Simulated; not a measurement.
# Calculated records

```json
{"subject": "CdF2 monolayer (1T): from the cell to its phonons", "lattice_ang": [[3.5532, 0.0, 0.0], [-1.7766, 3.0771, -0.0], [0.0, -0.0, 27.6]], "atoms": [["Cd", 0.0, 0.0, 0.3623], ["F", 0.3333, 0.6667, 0.3983], ["F", 0.6667, 0.3333, 0.3263]], "method": "DFT PBE, scalar-relativistic, plane waves, PAW", "program": "unnamed code", "settings_of_one_run": "cutoff 420 eV, 12×12×1 k-mesh, 6×6×1 q-mesh, fixed occupations", "cost": "5 runs, 15 min in all on 4 threads of Arm Neoverse V1, shared host (the runs of this entry)", "notes": "Values taken over the cell’s volume include its vacuum. The program’s warnings: phonon interpolation lacks quadrupole term and symmetry narrowed by fft grid. In a sheet or slab the interpolated bending branch near Γ is rough, since the rotational sum rule isn’t imposed. The starting cell was built on a prototype and not taken from a measurement. These are harmonic frequencies at zero temperature: anharmonic shifts, linewidths and thermal expansion are left out.", "results": {"space_group_after_relaxation_within_0p01_a": "P-3m1", "area_per_atom": "3.65 Å²", "gap_on_the_k_mesh": "3.87 eV", "highest_optical_mode_at_the_zone_centre_no_lo_to_term": "304 cm⁻¹", "lowest_optical_zone_centre_mode": "228 cm⁻¹", "largest_born_charge_third_of_the_trace": "1.96 e", "lowest_mode_on_the_q_mesh_acoustic_modes_at_gamma_apart": "13.4 cm⁻¹", "highest_frequency_on_the_path_or_at_a_solved_wavevector": "361 cm⁻¹", "zero_point_energy_per_atom": "38.6 meV", "heat_capacity_at_300_k": "22.6 J/(mol atoms K)", "vibrational_entropy_at_300_k": "31.7 J/(mol atoms K)", "imaginary_modes_on_the_6x6x1_q_mesh": "none"}}
```

[Logs are printed without paths, hosts, clocks, repeated set-up lines and the standing remarks that a program may print on its own settings, such as how far it seeks lower states.]

[Hosts, paths, dates, database ids (printed as entryN), source tags and the programs' standing remarks are cut or masked in the printed files.]
